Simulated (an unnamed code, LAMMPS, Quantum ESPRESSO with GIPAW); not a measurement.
# 29Si and 27Al NMR of a model of hydrous aluminosilicate glass, part 2 of 3

LAMMPS, the unnamed code and Quantum ESPRESSO with GIPAW; PBE.

So far. Step 1 (A classical quench): After the quench: 2 Li and 2 Na replaced by H on a nearby oxygen, under-bonded ones first and one H each.

### Step 2. Relaxation by DFT (continued)

Level of this step: DFT, PBE-D3(BJ), plane-wave PAW, default files, scalar-relativistic, relaxation (unnamed code).

Relaxation path (22 of 37):

```csv
step,energy less that of the first step (eV),largest force component (eV/Å),pressure (GPa),volume (Å³)
1,0.0000,5.5020,9.19,445.26
3,-4.9975,1.3394,0.19,456.02
4,-5.4408,0.5753,0.17,452.90
6,-5.7174,0.4203,-0.33,448.39
8,-5.7983,0.1469,-0.05,448.85
10,-5.8179,0.1531,-0.02,448.32
11,-5.8075,0.7533,0.13,448.28
13,-5.8333,0.0756,0.05,447.71
15,-5.8428,0.6302,-0.49,446.57
16,-5.8644,0.1389,0.00,445.79
18,-5.8808,0.0851,0.07,444.90
20,-5.8833,0.0704,-0.02,445.14
22,-5.8857,0.0423,-0.01,444.98
23,-5.8880,0.0415,-0.01,444.76
25,-5.8909,0.0712,0.01,444.31
27,-5.8985,0.2411,-0.09,442.74
28,-5.8989,0.0893,0.04,442.98
30,-5.9033,0.0492,-0.04,442.14
32*,-5.9687,0.0152,0.19,442.15
34,-5.9824,0.0720,-0.08,441.50
35,-5.9846,0.0840,-0.02,440.88
37*,-5.9858,0.0239,0.01,441.11
```

Relaxation steps marked * repeat the geometry before them on a plane-wave basis chosen anew for their cell, so energy and pressure can jump there. Other such steps can lie between the rows shown. Relaxation steps 11, 15, 19, 21, 33, 35 were tried and not accepted.

```csv
cell as run,before,after,change
a (Å),7.636,7.604,-0.4 %
b (Å),7.636,7.682,+0.6 %
c (Å),7.636,7.620,-0.2 %
α (°),90.00,91.81,+2.0 %
β (°),90.00,89.68,-0.4 %
γ (°),90.00,97.45,+8.3 %
volume (Å³/atom),12.37,12.25,-0.9 %
```

The atoms that moved most (Å, as changes of fractional coordinates times the final cell):

```csv
atom,dx,dy,dz,length
H13,-0.529,0.644,0.261,0.873
H14,-0.667,0.439,-0.250,0.837
H15,0.249,0.060,0.685,0.731
H12,-0.510,-0.002,-0.273,0.578
O25,0.515,0.117,-0.024,0.529
O26,0.311,0.161,-0.304,0.464
O31,-0.178,-0.153,0.360,0.430
O19,-0.307,-0.081,-0.283,0.425
```

The relaxed structure:

```xyz
36
Lattice="7.5875 -0.4961 0.0176 -0.4961 7.6649 -0.1201 0.0176 -0.1201 7.6190" Properties=species:S:1:pos:R:3 pbc="T T T"
Si    4.9375    0.4344    3.8268
Si    1.2401    7.0612    5.3017
Si    3.1149    3.2442    0.1980
Si    0.3993    6.0821    2.5408
Si    2.6594    2.6468    3.0581
Al    3.7271    5.2588    4.6886
Al    3.4671    5.5718    1.8654
Al    1.1131    2.4348    5.6831
Al    6.4628   -0.1259    1.2203
Al    6.6626    4.2999    5.0491
Al    5.8746    1.6258    6.5423
H     3.5081    1.2741    6.6784
H    -0.0393    6.0973    7.0117
H     4.0198    6.8214   -0.1048
H     7.0687    1.2655    3.1861
O     7.0036    6.2142    1.4173
O     2.6025    6.2520    5.5643
O     2.3645    2.4908    1.4571
O     1.3203    2.4460    3.9266
O     6.8715    1.0647    0.0965
O     3.7864    1.4993    3.4681
O     6.2738    0.7917    2.8276
O     4.1214    6.5185    3.3343
O     0.0169    6.0848    6.0240
O     1.7584    0.8353    6.1412
O     2.1412    3.5000    6.6080
O     4.1450    1.9060    7.1200
O     4.0974    4.3669    0.7476
O     5.4312    0.4579    5.3296
O     4.2554    6.9706    0.8313
O     5.0511    4.5927    5.4967
O     7.0477    2.7026    5.7470
O     1.7458    5.7185    1.7403
O     0.7765    7.1922    3.7460
O    -0.3537    4.9164    3.3979
O     3.2751    4.1619    3.3437
```

### Step 3. Electric field gradients

Quadrupolar couplings follow from the ground-state density, with its shape near the nuclei restored by PAW, so they come from a single point.

This step: DFT, PBE, plane-wave PAW, default files, scalar-relativistic, field gradients, on the relaxed atoms.

Input file input.yaml:

```yaml
crystal:
  lattice:
    - [7.58746133, -0.49610589, 0.01755236]
    - [-0.49610589, 7.66488863, -0.12014512]
    - [0.01755236, -0.12014512, 7.61899544]
  atoms:
    - { symbol: Si, position: [0.65657746, 0.10705114, 0.50245291] }
    - { symbol: Si, position: [0.22370163, 0.94685283, 0.71026887] }
[... 28 atom lines left out ...]
    - { symbol: O, position: [0.70694985, 0.65638487, 0.73016954] }
    - { symbol: O, position: [0.95497407, 0.42630174, 0.75882035] }
    - { symbol: O, position: [0.27974398, 0.76792665, 0.23987505] }
    - { symbol: O, position: [0.16373236, 0.95686751, 0.50637777] }
    - { symbol: O, position: [-0.00528274, 0.64822542, 0.45621679] }
    - { symbol: O, position: [0.46855522, 0.5803165, 0.44694097] }
  symmetry: { detect: false }
kpoints:
  mp_grid: { grid: [2, 2, 2] }
scf:
  occupations: { method: fixed }
hamiltonian:
  xc: pbe
output:
  forces: true
  stress: true
  efg:
    quadrupole_moments_barn: { Al: 0.1466, H: 0.00285783, O: -0.02558 }
  write_density: true
  write_potential: true
  elf: true
  volumetric_format: npy
```

Command:

```console
$ dft run input.yaml --threads 8 --pin off --max-ram 14336MiB --backend cpu --events-out ev --progress --plain --runs-dir out
```

Numbers of over 12 decimals in the logs are rounded to 6 here.

The program printed:

```text
[... set-up, SCF cycles and energies left out ...]
--- PAW observables at the nuclei: V_zz in 10²¹ V/m², potentials from the cell's mean, atoms counted from 1 ---
  atom   1  Si V_zz =    +3.390979   η = 0.6241   by run symmetry: not_imposed
            electrostatic potential = -1353.735690 V   contact ρ = none
  atom   2  Si V_zz =    +3.883425   η = 0.4904   by run symmetry: not_imposed
            electrostatic potential = -1354.464271 V   contact ρ = none
  atom   3  Si V_zz =    +4.858546   η = 0.9636   by run symmetry: not_imposed
            electrostatic potential = -1354.698418 V   contact ρ = none
  atom   4  Si V_zz =    +3.564111   η = 0.7299   by run symmetry: not_imposed
            electrostatic potential = -1355.076891 V   contact ρ = none
  atom   5  Si V_zz =    -2.784852   η = 0.4436   by run symmetry: not_imposed
            electrostatic potential = -1354.238409 V   contact ρ = none
  atom   6  Al V_zz =    +4.868392   η = 0.8631   by run symmetry: not_imposed   C_q = +17.2573 MHz
            electrostatic potential = -1225.664239 V   contact ρ = none
  atom   7  Al V_zz =    +2.887113   η = 0.8587   by run symmetry: not_imposed   C_q = +10.2342 MHz
            electrostatic potential = -1225.244509 V   contact ρ = none
  atom   8  Al V_zz =    +2.922079   η = 0.1715   by run symmetry: not_imposed   C_q = +10.3581 MHz
            electrostatic potential = -1225.429394 V   contact ρ = none
  atom   9  Al V_zz =    -4.751632   η = 0.6264   by run symmetry: not_imposed   C_q = -16.8435 MHz
            electrostatic potential = -1225.756409 V   contact ρ = none
  atom  10  Al V_zz =    -3.787505   η = 0.9273   by run symmetry: not_imposed   C_q = -13.4258 MHz
            electrostatic potential = -1225.843676 V   contact ρ = none
  atom  11  Al V_zz =    +3.193245   η = 0.9615   by run symmetry: not_imposed   C_q = +11.3193 MHz
            electrostatic potential = -1225.561097 V   contact ρ = none
  atom  12  H  V_zz =    +3.019930   η = 0.1259   by run symmetry: not_imposed   C_q = +0.2087 MHz
            electrostatic potential = -35.109334 V   contact ρ = none
  atom  13  H  V_zz =    +3.392436   η = 0.1051   by run symmetry: not_imposed   C_q = +0.2344 MHz
            electrostatic potential = -35.146388 V   contact ρ = none
  atom  14  H  V_zz =    +3.952204   η = 0.0778   by run symmetry: not_imposed   C_q = +0.2731 MHz
            electrostatic potential = -35.932359 V   contact ρ = none
  atom  15  H  V_zz =    +3.274775   η = 0.1237   by run symmetry: not_imposed   C_q = +0.2263 MHz
            electrostatic potential = -34.731487 V   contact ρ = none
  atom  16  O  V_zz =    +6.835491   η = 0.5282   by run symmetry: not_imposed   C_q = -4.2279 MHz
            electrostatic potential = -619.329855 V   contact ρ = none
  atom  17  O  V_zz =    +6.873171   η = 0.5540   by run symmetry: not_imposed   C_q = -4.2512 MHz
            electrostatic potential = -619.154201 V   contact ρ = none
  atom  18  O  V_zz =    +8.827690   η = 0.3334   by run symmetry: not_imposed   C_q = -5.4601 MHz
            electrostatic potential = -618.754992 V   contact ρ = none
  atom  19  O  V_zz =    +6.529108   η = 0.9803   by run symmetry: not_imposed   C_q = -4.0384 MHz
            electrostatic potential = -619.329826 V   contact ρ = none
  atom  20  O  V_zz =    +3.081866   η = 0.6540   by run symmetry: not_imposed   C_q = -1.9062 MHz
            electrostatic potential = -620.113911 V   contact ρ = none
  atom  21  O  V_zz =   +10.766261   η = 0.0332   by run symmetry: not_imposed   C_q = -6.6592 MHz
            electrostatic potential = -618.194038 V   contact ρ = none
  atom  22  O  V_zz =   -12.283556   η = 0.9410   by run symmetry: not_imposed   C_q = +7.5976 MHz
            electrostatic potential = -616.825672 V   contact ρ = none
  atom  23  O  V_zz =    +6.862921   η = 0.7399   by run symmetry: not_imposed   C_q = -4.2449 MHz
            electrostatic potential = -617.977029 V   contact ρ = none
  atom  24  O  V_zz =   -12.336649   η = 0.8568   by run symmetry: not_imposed   C_q = +7.6305 MHz
            electrostatic potential = -617.146597 V   contact ρ = none
  atom  25  O  V_zz =    +6.160725   η = 0.7253   by run symmetry: not_imposed   C_q = -3.8105 MHz
[...]
atom  26  O  V_zz =    +6.638223   η = 0.4047   by run symmetry: not_imposed   C_q = -4.1059 MHz
[...]
atom  27  O  V_zz =   -11.886979   η = 0.6289   by run symmetry: not_imposed   C_q = +7.3524 MHz
[...]
atom  28  O  V_zz =    +5.880733   η = 0.8550   by run symmetry: not_imposed   C_q = -3.6374 MHz
[...]
atom  29  O  V_zz =    +6.230035   η = 0.3495   by run symmetry: not_imposed   C_q = -3.8534 MHz
            electrostatic potential = -618.991601 V   contact ρ = none
  atom  30  O  V_zz =   +11.925814   η = 0.7735   by run symmetry: not_imposed   C_q = -7.3764 MHz
            electrostatic potential = -618.026073 V   contact ρ = none
  atom  31  O  V_zz =    +3.821575   η = 0.6283   by run symmetry: not_imposed   C_q = -2.3637 MHz
            electrostatic potential = -620.165060 V   contact ρ = none
  atom  32  O  V_zz =    -5.840882   η = 0.1890   by run symmetry: not_imposed   C_q = +3.6127 MHz
            electrostatic potential = -618.599295 V   contact ρ = none
  atom  33  O  V_zz =    +7.458131   η = 0.2718   by run symmetry: not_imposed   C_q = -4.6130 MHz
            electrostatic potential = -619.851849 V   contact ρ = none
  atom  34  O  V_zz =    +8.960754   η = 0.2542   by run symmetry: not_imposed   C_q = -5.5424 MHz
            electrostatic potential = -618.870635 V   contact ρ = none
  atom  35  O  V_zz =    +7.184068   η = 0.1020   by run symmetry: not_imposed   C_q = -4.4435 MHz
            electrostatic potential = -619.614047 V   contact ρ = none
  atom  36  O  V_zz =    +7.050054   η = 0.9365   by run symmetry: not_imposed   C_q = -4.3606 MHz
            electrostatic potential = -618.641555 V   contact ρ = none
--- Band table (eV; the first three rows and the last of 8) ---
[...]
```

The job ended after 12 s (8 threads of Arm Neoverse N1, shared host; peak memory 2.1 GiB).

The largest coupling is 17.3 MHz, on Al6 (Al[4]).

Valence density in the ac plane at fractional y = 0.350, with atoms of Si and Al and O within 0.2 Å of it. It is the smooth field of the valence electrons, not physical close to the nuclei.

Ten steps, logarithmic in the rise over the least value, from '0' (0.0 e/Å³) to '9' (6.8 e/Å³), each cell a mean:
```
100012223468874211222
111123333368874211222
321223332246653212343
432123321123332113455
542112221011111123577
542111210000000123567
432233210000000012345
223554311000000001122
125787421111100000011
136998632333210000000
136898643444321000000
124676532454321000000
012344322344310000010
000123443332100000000
000024565421000000000
000135887521000000000
000136998521000000000
000136897531000000000
000014666432110000111
100012344334321001122
100001223456653111222
```
Columns run along a (7.6 Å), rows up along c (7.6 Å). Atoms in or near the plane, at fractional coordinates: Si at (0.37, 0.41), Al at (0.17, 0.75), O at (0.33, 0.20), O at (0.20, 0.52).

Electrostatic potential energy in the ac plane at fractional y = 0.350, with atoms of Si and Al and O within 0.2 Å of it. With pseudopotentials it is smooth inside the atoms' cores, unlike the true potential.

Ten even steps from '_' (-38 eV) to '@' (10 eV), each cell a mean:
```
@@@@@@@@@@@@%%##****++..__==%%##****##%%@@
@@@@%%%%%%%%%%%%%%##**::..==##**++++**%%@@
%%%%##****##%%@@@@%%%%****####++++++++##%%
%%**++++++**%%@@@@@@@@@@@@%%##++++++++**##
##**++##**++##%%@@@@@@@@@@@@%%##******====
##**++##**++##%%@@@@@@@@@@@@%%%%%%%%%%++++
%%##++++++++##@@@@@@@@@@@@@@@@@@@@@@@@%%%%
@@%%##****##%%@@@@@@@@@@@@@@@@@@@@@@@@@@@@
@@@@%%--..==%%%%%%@@@@@@@@@@@@@@@@@@@@@@@@
@@@@**..__..**######%%@@@@@@@@@@@@@@@@@@@@
@@@@##..__..==::::++##%%@@@@@@@@@@@@@@@@@@
@@@@@@**==++::____..**%%@@@@@@@@@@@@@@@@@@
@@@@@@@@%%**..____..++%%@@@@@@@@@@@@@@@@@@
@@@@@@@@@@##--____--##%%@@@@@@@@@@@@@@@@@@
@@@@@@@@@@%%**==++##%%@@@@@@@@@@@@@@@@@@@@
@@@@@@@@@@##::__--%%@@@@@@@@@@@@@@@@@@@@@@
@@@@@@@@@@**____..##@@@@@@@@@@@@@@@@@@@@@@
@@@@@@@@@@##..__--##%%@@@@@@@@@@@@@@@@@@@@
@@@@@@@@@@@@**++****##%%@@@@@@@@@@@@@@@@@@
@@@@@@@@@@@@%%##++==**##%%@@@@@@@@@@@@@@@@
@@@@@@@@@@@@%%##====++++++%%%%%%%%%%@@@@@@
```
Columns run along a (7.6 Å; values clipped at the 3rd and 97th percentile), rows up along c (7.6 Å). Atoms in or near the plane, at fractional coordinates: Si at (0.37, 0.41), Al at (0.17, 0.75), O at (0.33, 0.20), O at (0.20, 0.52).

### Step 4. Ground state in pw.x

The magnetic response is built on the occupied wave functions of its own program, converged tightly since errors pass straight into the currents.

A patched development version of Quantum ESPRESSO. The PAW files were made with ld1.x from the pslibrary 1.0.0 recipes, with GIPAW reconstruction switched on.

Input file scf.in:

```
&control
  calculation = 'scf'
  prefix = 'x'
  outdir = './tmp/'
  pseudo_dir = './'
/
&system
  ibrav = 0
  nat = 36
  ntyp = 4
  ecutwfc = 50
  ecutrho = 330
  nbnd = 84
  nosym = .true.
/
&electrons
  conv_thr = 1.0d-09
  mixing_beta = 0.7
  electron_maxstep = 100
/
ATOMIC_SPECIES
  Si 28.085 Si.pbe-n-kjpaw_psl.1.0.0-gipaw.UPF
  Al 26.982 Al.pbe-n-kjpaw_psl.1.0.0-gipaw.UPF
  H 1.008 H.pbe-kjpaw_psl.1.0.0-gipaw.UPF
  O 15.999 O.pbe-n-kjpaw_psl.1.0.0-gipaw.UPF
CELL_PARAMETERS angstrom
  7.58746133 -0.49610589 0.01755236
  -0.49610589 7.66488863 -0.12014512
  0.01755236 -0.12014512 7.61899544
ATOMIC_POSITIONS crystal
  Si 0.65657746 0.10705114 0.50245291
  Si 0.22370163 0.94685283 0.71026887
  Si 0.44002974 0.45224315 0.03210224
  Si 0.10450664 0.80568418 0.34595107
  Si 0.37413503 0.37590459 0.40644624
  Al 0.53754945 0.73068908 0.62566418
  Al 0.50628831 0.76370198 0.25570789
  Al 0.16721847 0.34024506 0.75089414
  Al 0.85411447 0.04135290 0.15884694
  Al 0.91781131 0.63089801 0.67053810
  Al 0.79035597 0.27676571 0.86122003
  H 0.47409322 0.21068776 0.87878104
  H 0.04582675 0.81307626 0.93300326
  H 0.59047915 0.92816317 -0.00048000
  H 0.94588906 0.23290311 0.41967020
  O 0.97994708 0.87725740 0.19759386
  O 0.39705838 0.85301437 0.74285572
  O 0.33403507 0.34964994 0.19598626
  O 0.19502928 0.33989526 0.52028654
  O 0.91858497 0.19857718 0.01368555
  O 0.51340340 0.23601543 0.45772865
  O 0.83668417 0.16326405 0.37176911
  O 0.60075249 0.89638159 0.45038395
  O 0.05332448 0.80990271 0.80330668
  O 0.23884063 0.13709118 0.80765559
  O 0.31224794 0.49054816 0.87432122
  O 0.56372562 0.29984991 0.93792992
  O 0.57959517 0.60891008 0.10639338
  O 0.72187827 0.11743613 0.69970477
  O 0.62278064 0.95165799 0.12267519
  O 0.70694985 0.65638487 0.73016954
  O 0.95497407 0.42630174 0.75882035
  O 0.27974398 0.76792665 0.23987505
  O 0.16373236 0.95686751 0.50637777
  O -0.00528274 0.64822542 0.45621679
  O 0.46855522 0.58031650 0.44694097
K_POINTS automatic
  2 2 2 1 1 1
```

Command:

```console
$ mpirun -np 8 pw.x -nk 2 -in scf.in > scf.out
```

The program printed:

```text
bravais-lattice index     =            0
     lattice parameter (alat)  =      14.3689  a.u.
     unit-cell volume          =    2976.7800 (a.u.)^3
     number of atoms/cell      =           36
     number of atomic types    =            4
     number of electrons       =       168.00
     number of Kohn-Sham states=           84
     kinetic-energy cutoff     =      50.0000  Ry
     charge density cutoff     =     330.0000  Ry
     scf convergence threshold =      1.0E-09
     mixing beta               =       0.7000
     number of iterations used =            8  plain     mixing
     Exchange-correlation= SLA-PW-PBX-PBC
                           (   1   4   3   4   0   0   0)
[...]
Si                4.00    28.08500     Si( 1.00)
     Al                3.00    26.98200     Al( 1.00)
     H                 1.00     1.00800     H ( 1.00)
     O                 6.00    15.99900     O ( 1.00)

     No symmetry found
[...]
number of k points=     4
[...]
Dense  grid:   301281 G-vectors     FFT dimensions: (  90,  90,  90)

     Smooth grid:   142243 G-vectors     FFT dimensions: (  72,  72,  72)

     Check: negative core charge=   -0.000003

     Initial potential from superposition of free atoms

     starting charge     167.9834, renormalised to     168.0000
     Starting wfcs are  132 randomized atomic wfcs

     Self-consistent Calculation

     iteration #  1     ecut=    50.00 Ry     beta= 0.70
     Davidson diagonalization with overlap
     ethr =  1.00E-02,  avg # of iterations =  2.0

     total energy              =   -1346.88893641 Ry
     estimated scf accuracy    <      10.62561697 Ry

     iteration #  2     ecut=    50.00 Ry     beta= 0.70
     Davidson diagonalization with overlap
     ethr =  6.32E-03,  avg # of iterations =  7.0

     total energy              =   -1352.86968459 Ry
     estimated scf accuracy    <       4.04099793 Ry

     iteration #  3     ecut=    50.00 Ry     beta= 0.70
     Davidson diagonalization with overlap
     ethr =  2.41E-03,  avg # of iterations =  2.5

     total energy              =   -1352.96267059 Ry
     estimated scf accuracy    <       1.14950348 Ry

     iteration #  4     ecut=    50.00 Ry     beta= 0.70
     Davidson diagonalization with overlap
     ethr =  6.84E-04,  avg # of iterations =  7.0

     total energy              =   -1353.65650352 Ry
     estimated scf accuracy    <       0.34093487 Ry

     iteration #  5     ecut=    50.00 Ry     beta= 0.70
     Davidson diagonalization with overlap
     ethr =  2.03E-04,  avg # of iterations =  6.8

     total energy              =   -1353.85727717 Ry
     estimated scf accuracy    <       0.12542758 Ry

     iteration #  6     ecut=    50.00 Ry     beta= 0.70
     Davidson diagonalization with overlap
     ethr =  7.47E-05,  avg # of iterations =  8.2

     total energy              =   -1353.68528934 Ry
     estimated scf accuracy    <       0.69727813 Ry

[...]
total energy              =   -1353.77481812 Ry
[...]
iteration # 31     ecut=    50.00 Ry     beta= 0.70
     Davidson diagonalization with overlap
     ethr =  2.81E-12,  avg # of iterations =  6.0

     total energy              =   -1353.77481812 Ry
     estimated scf accuracy    <          1.1E-09 Ry

     iteration # 32     ecut=    50.00 Ry     beta= 0.70
     Davidson diagonalization with overlap
     ethr =  6.35E-13,  avg # of iterations =  4.8

     total energy              =   -1353.77481812 Ry
     estimated scf accuracy    <          1.4E-09 Ry

     iteration # 33     ecut=    50.00 Ry     beta= 0.70
     Davidson diagonalization with overlap
     ethr =  6.35E-13,  avg # of iterations =  1.8

     End of self-consistent calculation
     [one-electron energies left out]

!    total energy              =   -1353.77481812 Ry
     total all-electron energy =     -8983.145417 Ry
     estimated scf accuracy    <          8.1E-10 Ry

     The total energy is the sum of the following terms:
     one-electron contribution =    -409.70314958 Ry
     hartree contribution      =     297.76860559 Ry
     xc contribution           =    -209.50804944 Ry
     ewald contribution        =    -445.28067137 Ry
     one-center paw contrib.   =    -587.05155332 Ry

     convergence has been achieved in  33 iterations
[...]
JOB DONE.
```

(Part 2 of 3 ends here.)

[Banner, clock, file and message-heading lines were taken out of the pw.x and gipaw.x logs.]

[Logs are printed without paths, hosts, clocks, repeated set-up lines and the standing remarks that a program may print on its own settings, such as how far it seeks lower states.]

[Hosts, paths, dates, database ids (printed as entryN), source tags and the programs' standing remarks are cut or masked in the printed files.]

[Where a shifted k mesh is named, it is that of the shielding runs; field gradients and relaxations by the unnamed code can have run on the unshifted mesh.]

[This study's Quantum ESPRESSO runs used a patched development version (8.0dev).]
